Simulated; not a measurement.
# ZrC (model cell, started as zinc blende): phonon inputs changed, part 3 of 3

Aim: a phonon run on ZrC (model cell, started as zinc blende) at the usual settings, then tests of other inputs against it.

DFT PBE, scalar-relativistic, plane waves, PAW.

So far, highest frequency on the path or at a solved wavevector (cm⁻¹): 650 in steps 3, 4 and 5.

The structure was built from a prototype and need not be the compound's stable phase.

### Step 6. Test: Methfessel-Paxton smearing 0.05 eV

The change under test: Methfessel-Paxton smearing 0.05 eV. Smearing changes how the states near the Fermi level or the gap screen a displacement. Against the base run the input also has a 2×2×2 q mesh and no typed dielectric and Born tensors.

input.yaml

```yaml
crystal:
  lattice:
    - [0.0, 2.5452401236, 2.5452401236]
    - [2.5452401236, 0.0, 2.5452401236]
    - [2.5452401236, 2.5452401236, 0.0]
  atoms:
    - { symbol: Zr, position: [0.0, 0.0, 0.0] }
    - { symbol: C, position: [0.25, 0.25, 0.25] }
kpoints:
  mp_grid: { grid: [12, 12, 12] }
hamiltonian:
  xc: pbe
scf:
  occupations: { method: methfessel_paxton, width: 0.05 }
output:
  eigenvalues: true
phonons:
  method: dfpt
  qmesh: [2, 2, 2]
  temperatures: { t_max: 1000, t_step: 50 }
  qpath:
    path:
      - [[0.0, 0.0, 0.0], [-0.5, -0.5, 0.0], [-0.375, -0.375, 0.25]]
      - [[-0.375, 0.0, 0.375], [0.0, 0.0, 0.0], [0.0, 0.0, 0.5], [-0.5, -0.25, 0.25], [-0.5, -0.5, 0.0]]
    npoints: 10
```

Run with:

```sh
dft run input.yaml --threads 4 --pin off --max-ram 7168MiB --backend cpu --events-out ev --progress --plain --runs-dir out
```

Numbers of over 12 decimals in the logs are rounded to 6 here.

What it wrote:

```text
[...]
Crystal: 2 atoms, lattice volume = 32.977 Å³
Basis set: ecut = 420 eV, 645 PW (Γ), exchange–correlation on 50×50×50 points (8 copies of the dense FFT grid, shifted against one another)
Bands: 12, of which v1, the nominal top of the filled ones, is band 8 counted from 1 (7 counted from 0)
Symmetry: 24 space group operations
k-points: 72 of 1728 (time reversal used)
[...]
SCF iter   1: F=—  HF=-4435.271139 eV  |F-HF|=—  |Δ(HF+E_count)|=         —  Δρ=1.02e-2  dr2=5.52e-2  ethr=1.77e-3  ⟨swp⟩=4.9  Hψ=4379  notcnv=0
[...]
SCF iter   8: F=-4435.260026 eV  HF=-4435.260026 eV  |F-HF|=0.00e0  |Δ(HF+E_count)|=  7.28e-12  S|Δr|=    0.00e0  Δρ=5.29e-8  dr2=9.42e-13  ethr=1.00e-12  ⟨swp⟩=5.1  Hψ=3207  notcnv=0
SCF 1 converged in 8 iterations: F = -4435.260026 eV  dr2 = 9.42e-13
[...]
SCF iter   4: F=-4435.260026 eV  HF=-4435.260026 eV  |F-HF|=8.19e-12  |Δ(HF+E_count)|=  8.19e-12  S|Δr|=    0.00e0  Δρ=1.40e-7  dr2=9.76e-12  ethr=1.00e-12  ⟨swp⟩=1.0  Hψ=2016  notcnv=0
SCF 2 converged in 4 iterations: F = -4435.260026 eV  dr2 = 9.76e-12
k-points: 280 of 1728 (irreducible under 4 space group operations, time reversal used)
[...]
SCF iter   4: F=-4435.260026 eV  HF=-4435.260026 eV  |F-HF|=4.00e-11  |Δ(HF+E_count)|=  2.09e-11  Δρ=3.06e-7  dr2=4.49e-11  ethr=1.00e-12  ⟨swp⟩=4.1  Hψ=9910  notcnv=0
SCF 3 converged in 4 iterations: F = -4435.260026 eV  dr2 = 4.49e-11
[...]
Bands: 9, of which v1, the nominal top of the filled ones, is band 8 counted from 1 (7 counted from 0)
k-points: 408
[...]
Eigensolver: Dense (408 Hₖ)
SCF iter   1: F=—  HF=-4435.260001 eV  |F-HF|=—  |Δ(HF+E_count)|=         —  Δρ=1.90e-4  dr2=2.07e-6  ethr=1.00e-1
[...]
SCF iter   4: F=-4435.260004 eV  HF=-4435.260004 eV  |F-HF|=2.68e-9  |Δ(HF+E_count)|=   1.76e-7  Δρ=6.07e-6  dr2=3.74e-9  ethr=3.54e-9
SCF 1 converged in 4 iterations: F = -4435.260004 eV  dr2 = 3.74e-9
[...]
SCF converged after 8 iterations
Stability not checked: this state was not tested for a lower state beside it, because cold or Methfessel-Paxton smearing, or corrected tetrahedra, fill the levels in a way that the test cannot read (fill_not_monotonic; see scf.lower_state_search)
Free energy (F): -4435.260026 eV
[...]
Internal energy: -4435.260026 eV  (E = F + TS)
E sigma→0 (E₀):  -4435.260026 eV
Fermi energy:    10.950416 eV
Step filling:    the computed levels leave a gap of 0.4900 eV = 9.8 smearing widths at the electron count; against every level under it full and every level over it empty, smearing changes F+E_penalty+E_count by +5.62e-12 meV and its σ→0 estimate by -6.38e-11 meV
[...]
--- Band table (eV; the first three rows and the last of 72) ---
  k-point 0: bands = [... 4 lower, 0.8569, 8.4214, 8.4214, 8.4214, 13.7618, 13.7618, 14.0473, 19.0841]
  k-point 1: bands = [... 4 lower, 0.9508, 8.3030, 8.4782, 8.4782, 13.6822, 13.6822, 14.3580, 18.9000]
  k-point 2: bands = [... 4 lower, 1.2030, 8.0712, 8.6249, 8.6249, 13.5405, 13.5405, 15.0785, 18.5349]
  k-point 71: bands = [... 4 lower, 2.5444, 8.0880, 9.3527, 10.6468, 11.2154, 13.7249, 15.2673, 16.4733]
[...]
ASR residual: 6.150e-5 → 0.000e0 eV/Å²; symmetrization residual: 2.340e-7 eV/Å²
  ASR residual per site (eV/Å²): 6.15e-5 1.17e-5
  Γ frequencies (cm⁻¹): 0.00 0.00 0.00 512.36 512.36 512.36
[...]
ε∞ (high-frequency dielectric tensor):
       28.841793    -0.000000     0.000000
       -0.000000    28.841793    -0.000000
        0.000000    -0.000000    28.841793
[...]
Born effective charges Z* (e; rows j = field, columns β = displacement):
    site 0:
         4.42446    0.00000    0.00000
        -0.00000    4.42446    0.00000
        -0.00000    0.00000    4.42446
    site 1:
        -4.42446   -0.00000   -0.00000
         0.00000   -4.42446   -0.00000
         0.00000   -0.00000   -4.42446
  Z* charge neutrality: 3.823e-4 e pre-enforcement
[...]
optical modes at Γ without the LO–TO term, one row a degenerate level:
      ω (cm⁻¹)  modes    IR ((D/Å)²/amu)
        512.36      3           127.6570
  optical modes at Γ + LO–TO along q̂ = [1.0000, 0.0000, 0.0000]:
      ω (cm⁻¹)  modes    IR ((D/Å)²/amu)
        512.36      2            85.1046
        598.28      1            42.5523
  optical modes at Γ + LO–TO along q̂ = [0.0000, 1.0000, 0.0000]:
      ω (cm⁻¹)  modes    IR ((D/Å)²/amu)
        512.36      2            85.1046
        598.28      1            42.5523
  optical modes at Γ + LO–TO along q̂ = [0.0000, 0.0000, 1.0000]:
      ω (cm⁻¹)  modes    IR ((D/Å)²/amu)
        512.36      2            85.1046
        598.28      1            42.5523
--- Phonons (arbitrary-q DFPT): 3 irreducible q on the 2×2×2 mesh ---
[...]
interpolated dispersion: 63 rows × 6 modes
[...]
```

The job ended after 46 s (4 threads of Arm Neoverse V1, shared host; peak memory 0.99 GiB; 3 min of CPU time).

Numbers from this step:

* sum-rule residual before enforcement: 6.15e-5 eV/Å²
* highest frequency on the path or at a solved wavevector: 650 cm⁻¹
* mean frequency: 346.8 cm⁻¹
* highest optical mode at the zone centre (no LO-TO term): 512.4 cm⁻¹
* lowest optical zone-centre mode: 512.4 cm⁻¹
* top of the zone-centre spectrum with the field: 598.3 cm⁻¹
* heat capacity at 300 K: 19.29 J/(mol atoms K)
* edges of the widest gap between branches, on path and mesh: 255.3, 412.7 cm⁻¹

Frequencies (cm⁻¹) solved at each irreducible wavevector; negative means imaginary. Frequencies by wavevector, by row:

```csv
q in reciprocal lattice units,star,mode 1,mode 2,mode 3,mode 4,mode 5,mode 6
0 0 0,1,0,0,0,512.4,512.4,512.4
0 0 -0.5,4,101,101,251.9,502.2,502.2,631.3
0 -0.5 -0.5,3,173.8,173.8,255.3,412.8,412.8,650
```

Without the LO-TO term. Patterns of degenerate modes are one choice out of their space. The modes at Γ (shares of kinetic energy by element, %):

```csv
mode,frequency (cm⁻¹),symmetry,Zr %,C %
1,0.0,acoustic,88,12
2,0.0,acoustic,88,12
3,0.0,acoustic,88,12
4,512.4,T2,12,88
5,512.4,T2,12,88
6,512.4,T2,12,88
```

With Methfessel-Paxton smearing 0.05 eV the modes at Γ move by less than 0.1 cm⁻¹. The gap is many times the width, so the smearing changes the occupations by next to nothing.

### Step 7. Summary of results

- highest optical mode at the zone centre (no LO-TO term), base: 512 cm⁻¹
- lowest optical zone-centre mode, base: 512 cm⁻¹
- highest optical mode at the zone centre (no LO-TO term), SCF threshold 1e-05 eV: 512 cm⁻¹
- lowest optical zone-centre mode, SCF threshold 1e-05 eV: 512 cm⁻¹
- highest optical mode at the zone centre (no LO-TO term), a typed displacement of 0.08 Å: 512 cm⁻¹
- lowest optical zone-centre mode, a typed displacement of 0.08 Å: 512 cm⁻¹
- highest optical mode at the zone centre (no LO-TO term), Methfessel-Paxton smearing 0.05 eV: 512 cm⁻¹
- lowest optical zone-centre mode, Methfessel-Paxton smearing 0.05 eV: 512 cm⁻¹

With SCF threshold 1e-05 eV the modes at Γ move by less than 0.1 cm⁻¹. The program converged the ground state far past the typed threshold, as a response run does, so the frequencies hardly move; the sum-rule residuals can still show it. With finite displacements and a typed displacement of 0.08 Å in place of linear response, the modes at Γ move by less than 0.1 cm⁻¹. The program judged the typed step too long and went on with 0.02 Å, as its log says. With Methfessel-Paxton smearing 0.05 eV the modes at Γ move by less than 0.1 cm⁻¹. The gap is many times the width, so the smearing changes the occupations by next to nothing. With the field response the log warns that the k mesh is coarse for the force constants too, so the frequencies may not be converged. The program warns that the interpolation holds no quadrupole term, so branches close to Γ can be off in this crystal. The starting cell was built on a prototype and not taken from a measurement, so the phase need not exist. These are harmonic frequencies at zero temperature: anharmonic shifts, linewidths and thermal expansion are left out.

[Logs are printed without paths, hosts, clocks, repeated set-up lines and the standing remarks that a program may print on its own settings, such as how far it seeks lower states.]

[Hosts, paths, dates, database ids (printed as entryN), source tags and the programs' standing remarks are cut or masked in the printed files.]
